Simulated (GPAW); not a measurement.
# Ballistic transport through ethene-1,2-dithiol between two Ag chains, cheap and dear, part 2 of 2

Wanted: the zero-bias transmission of ethene-1,2-dithiol between two Ag chains on a ladder of levels, with run times.

GPAW 26.7.0; GPAW LCAO, PAW setups; Landauer transmission from Green's functions with principal layers (ASE), zero bias.

So far, transmission at the Fermi level (one spin): step 2 (GPAW, dzp, PBE, GPAW) 0.00128; step 3 (basis szp(dzp), PBE, GPAW) 0.00230; step 4 (basis sz(dzp), PBE, GPAW) 8.6e-4; step 5 (revPBE) 0.00111.

### 8. Broadening 1e-05, SCF mesh 1×1×1, density threshold 0.001

The broadening keeps the Green's functions finite; too large a value absorbs electrons where channels are open and leaks them where none are. The SCF mesh sets the Fermi level of the repeated cell. The Hamiltonian is taken from the last density. The density threshold is one of the tests that end the cycle; the energy must settle too, so a loose value may not be the test that decides.

This step: GPAW LCAO, PAW setups; Landauer transmission from Green's functions with principal layers (ASE), zero bias (GPAW 26.7.0).

Input file run.py:

```python
import json
import numpy as np
from ase import Atoms
from ase.transport.calculators import TransportCalculator
from gpaw import GPAW, FermiDirac
from gpaw.lcao.tools import get_lcao_hamiltonian
from scipy.linalg import eigh

# The junction with lead layers at both ends, along the third cell vector
device = Atoms(
    ['Ag', 'Ag', 'Ag', 'Ag', 'Ag', 'Ag', 'S', 'H', 'C', 'C', 'H', 'S', 'Ag', 'Ag', 'Ag', 'Ag', 'Ag', 'Ag'],
    positions=[
        [4.74361, 4.50000, 1.33000],
        [4.74361, 4.50000, 3.99000],
        [4.74361, 4.50000, 6.65000],
        [4.74361, 4.50000, 9.31000],
        [4.74361, 4.50000, 11.97000],
        [4.74361, 4.50000, 14.63000],
        [3.81675, 4.50000, 16.88711],
        [6.23722, 4.50000, 18.45879],
        [4.12491, 4.50000, 18.59036],
        [5.36232, 4.50000, 19.10188],
        [3.25000, 4.50000, 19.23345],
        [5.67047, 4.50000, 20.80514],
        [4.74361, 4.50000, 23.06224],
        [4.74361, 4.50000, 25.72224],
        [4.74361, 4.50000, 28.38224],
        [4.74361, 4.50000, 31.04224],
        [4.74361, 4.50000, 33.70224],
        [4.74361, 4.50000, 36.36224]],
    cell=[[9.48722, 0.0, 0.0], [0.0, 9.0, 0.0], [0.0, 0.0, 37.69224]],
    pbc=True)

# One principal layer of the lead: the first 4 atoms of the device
lead = Atoms(
    ['Ag', 'Ag', 'Ag', 'Ag'],
    positions=[
        [4.74361, 4.50000, 1.33000],
        [4.74361, 4.50000, 3.99000],
        [4.74361, 4.50000, 6.65000],
        [4.74361, 4.50000, 9.31000]],
    cell=[[9.48722, 0.0, 0.0], [0.0, 9.0, 0.0], [0.0, 0.0, 10.64]],
    pbc=True)

settings = dict(mode='lcao', basis='dzp', xc='PBE', h=0.2,
                occupations=FermiDirac(0.1), maxiter=250,
                mixer=dict(beta=0.1, nmaxold=8, weight=100.0),
                convergence=dict(density=0.001))
energies = np.arange(-2, 2 + 1e-9, 0.05)
eta = 1e-05
n1, n2 = 1, 1
# k and -k transmit alike, so half of the mesh across the current serves
mesh = [(i, j) for i in range(n1) for j in range(n2) if (i, j) <= (-i % n1, -j % n2)]
weights = np.array([1 if (i, j) == (-i % n1, -j % n2) else 2 for i, j in mesh]) / (n1 * n2)

# [... helper functions left out ...]
fermi_lead = ground_state(lead, (1, 1, 11), 'lead.txt')
fermi_device = ground_state(device, (1, 1, 1), 'device.txt')
# [... loop over the mesh left out, but for ...]
        # Shift the lead onto the potential of the device's first layer
        shift = ((H[:, 0, 0] - H0[:, 0, 0]) / S0[0, 0]).real.mean()
# [...]
kT = 8.617333e-5 * 200
bias = [0.1, 0.2, 0.5, 1.0, 1.5, 2.0]
# [... integrals and printing left out ...]
```

Run with:

```
> OMP_NUM_THREADS=1 OPENBLAS_NUM_THREADS=1 python run.py
```

What it wrote:

```text
basis functions: device 386, principal layer 108
Fermi level: lead -3.8321 eV, device -3.8174 eV; lead shifted by 0.0047 eV
largest coupling past the next layer 3.56e-05 eV, largest misfit of the first layer 0.198 eV
  E-E_F (eV)   T (one spin)  [channel counts left out]
    -2.000    3.5041e-01
    -1.950    3.7499e-01
    -1.900    3.7925e-01
    -1.850    3.3817e-01
    -1.800    1.9936e-01
    -1.750    2.7434e-03
    -1.700    1.4788e-03
    -1.650    6.1676e-04
    -1.600    3.4155e-05
    -1.550    2.0652e-14
    -1.500    1.5286e-14
    -1.450    1.5236e-14
    -1.400    1.5579e-14
    -1.350    1.6265e-14
    -1.300    1.7452e-14
    -1.250    1.9555e-14
[...]
1.650    1.3006e-04
     1.700    1.4999e-04
     1.750    1.7143e-04
     1.800    1.9433e-04
     1.850    2.1885e-04
     1.900    2.4496e-04
     1.950    2.7274e-04
     2.000    3.0224e-04
conductance at 200 K: 0.001298 G0 a cell; thermopower 19.45 uV/K
current from the zero-bias T(E) at 0.1 V: 0.010102 uA
current from the zero-bias T(E) at 0.2 V: 0.020465 uA
current from the zero-bias T(E) at 0.5 V: 0.055213 uA
current from the zero-bias T(E) at 1.0 V: 0.13138 uA
current from the zero-bias T(E) at 1.5 V: 0.23821 uA
current from the zero-bias T(E) at 2.0 V: 0.94786 uA
```

It took 70 s on 1 thread of Arm Neoverse V2, shared host; peak memory 1.4 GiB.

The run finished with changed settings (eta = 1e-05, scf_mesh = [1, 1, 1] and conv = 0.001); it serves as a test.

Side by side:

```tsv
quantity	this run	sound run	difference
conductance (G₀)	0.0012980	0.0012891	8.9e-6
thermopower (μV/K)	19.445	19.506	-0.0612
largest coupling past the next principal layer (eV)	3.555e-5	3.555e-5	1.4e-10
largest misfit of the first principal layer (eV)	0.19758	0.19875	-0.00117
shift that aligns the lead (eV)	0.0047307	0.0093731	-0.00464
transmission at the Fermi level (one spin)	0.0012925	0.0012828	9.7e-6
```

### 9. Another change of settings

A last run, with other settings again.

Edit run.py of step 8 so:

```diff
@@ -41,3 +41,3 @@
         [4.74361, 4.50000, 9.31000]],
-    cell=[[9.48722, 0.0, 0.0], [0.0, 9.0, 0.0], [0.0, 0.0, 10.64]],
+    cell=[[9.48722, 0.0, 0.0], [0.0, 9.0, 0.0], [0.0, 0.0, 9.576]],
     pbc=True)
@@ -45,7 +45,7 @@
 settings = dict(mode='lcao', basis='dzp', xc='PBE', h=0.2,
-                occupations=FermiDirac(0.1), maxiter=250,
+                occupations=FermiDirac(0.1), maxiter=75,
                 mixer=dict(beta=0.1, nmaxold=8, weight=100.0),
-                convergence=dict(density=0.001))
+                convergence=dict(density=0.0001))
 energies = np.arange(-2, 2 + 1e-9, 0.05)
-eta = 1e-05
+eta = 0.0001
 n1, n2 = 1, 1
@@ -57,3 +57,3 @@
 fermi_lead = ground_state(lead, (1, 1, 11), 'lead.txt')
-fermi_device = ground_state(device, (1, 1, 1), 'device.txt')
+fermi_device = ground_state(device, (1, 1, 2), 'device.txt')
 # [... loop over the mesh left out, but for ...]
```

What it wrote:

```text
basis functions: device 386, principal layer 108
Fermi level: lead -3.4856 eV, device -3.8215 eV; lead shifted by 1.4110 eV
largest coupling past the next layer 9.19e-03 eV, largest misfit of the first layer 12.849 eV
  E-E_F (eV)   T (one spin)  [channel counts left out]
    -2.000    1.0706e-10
    -1.950    5.5461e-10
    -1.900    2.1069e-07
    -1.850    5.0901e-11
    -1.800    9.4051e-08
    -1.750    3.3738e-05
    -1.700    1.0488e-04
    -1.650    3.1246e-11
    -1.600    2.1814e-11
    -1.550    2.2618e-11
    -1.500    2.3566e-11
    -1.450    2.4729e-11
    -1.400    2.6216e-11
    -1.350    2.8236e-11
    -1.300    3.1185e-11
    -1.250    3.5578e-11
[...]
1.650    1.2239e-06
     1.700    4.3199e-06
     1.750    9.4727e-06
     1.800    1.6179e-05
     1.850    2.2291e-05
     1.900    2.2106e-05
     1.950    8.3581e-06
     2.000    6.6974e-06
conductance at 200 K: 3.9872e-09 G0 a cell; thermopower 1115 uV/K
current from the zero-bias T(E) at 0.1 V: 9.6572e-08 uA
current from the zero-bias T(E) at 0.2 V: 1.76e-06 uA
current from the zero-bias T(E) at 0.5 V: 0.0023058 uA
current from the zero-bias T(E) at 1.0 V: 0.032555 uA
current from the zero-bias T(E) at 1.5 V: 0.032725 uA
current from the zero-bias T(E) at 2.0 V: 0.032847 uA
```

It took 96 s on 1 thread; peak memory 1.4 GiB.

The run finished. A setting was moved off its sound value on purpose, so it serves as a test and not as the result.

The fault put into the input: a lead period that doesn't match its atoms (period = 9.576).

Side by side:

```tsv
quantity	this run	sound run	difference
conductance (G₀)	3.987e-9	0.0012891	-0.00129
largest coupling past the next principal layer (eV)	0.0091936	3.555e-5	0.00916
largest misfit of the first principal layer (eV)	12.849	0.19875	12.7
shift that aligns the lead (eV)	1.4110	0.0093731	1.40
transmission at the Fermi level (one spin)	-6.236e-12	0.0012828	-0.00128
```

One result that differs is the conductance, 4.0e-9 G₀ against 0.00129 G₀.

### 10. Outcome

```
conductance                                        : 0.00129 G₀
transmission at the Fermi level, mean of the spins : 0.00128
thermopower                                        : 19.5 μV/K
```

In words: In the dzp basis the junction conducts 0.00129 G₀ at 200 K, with T = 0.00128 a spin at the Fermi level; no smaller basis tried comes within 10 % of that conductance. The junction is in the tunnelling regime at the Fermi level. The positive thermopower says that the thermally weighted transmission is larger below the Fermi level, as for hole-like transport. Measured against the first run (dzp), the nearest curve is that of dzp-revPBE (r.m.s. 0.050) and the farthest that of sz (0.26). Over the compared runs wall time goes from 45 s (sz) to 93 s (dzp), on a shared host. The geometry was built from estimated bond lengths and not relaxed, so the numbers describe this model structure. Chains and heavy atoms lie in or near one plane, so the lead's one s-like channel couples little or not at all to the π orbitals, which are odd under that mirror; the current goes mainly through σ states, and a contact out of the plane would conduct differently. An evenly spaced straight chain is an idealisation: free chains tend to dimerise, zigzag or, where a band edge lies near the Fermi level, turn magnetic. The currents use the zero-bias T(E) throughout, which holds only while the bias is small against the distance to the nearest feature. The energy step is wider than the thermal energy, so the conductance and thermopower rest on interpolation of T(E).

[Logs are printed without paths, hosts, clocks, repeated set-up lines and the standing remarks that a program may print on its own settings, such as how far it seeks lower states.]

[Hosts, paths, dates, database ids (printed as entryN), source tags and the programs' standing remarks are cut or masked in the printed files.]
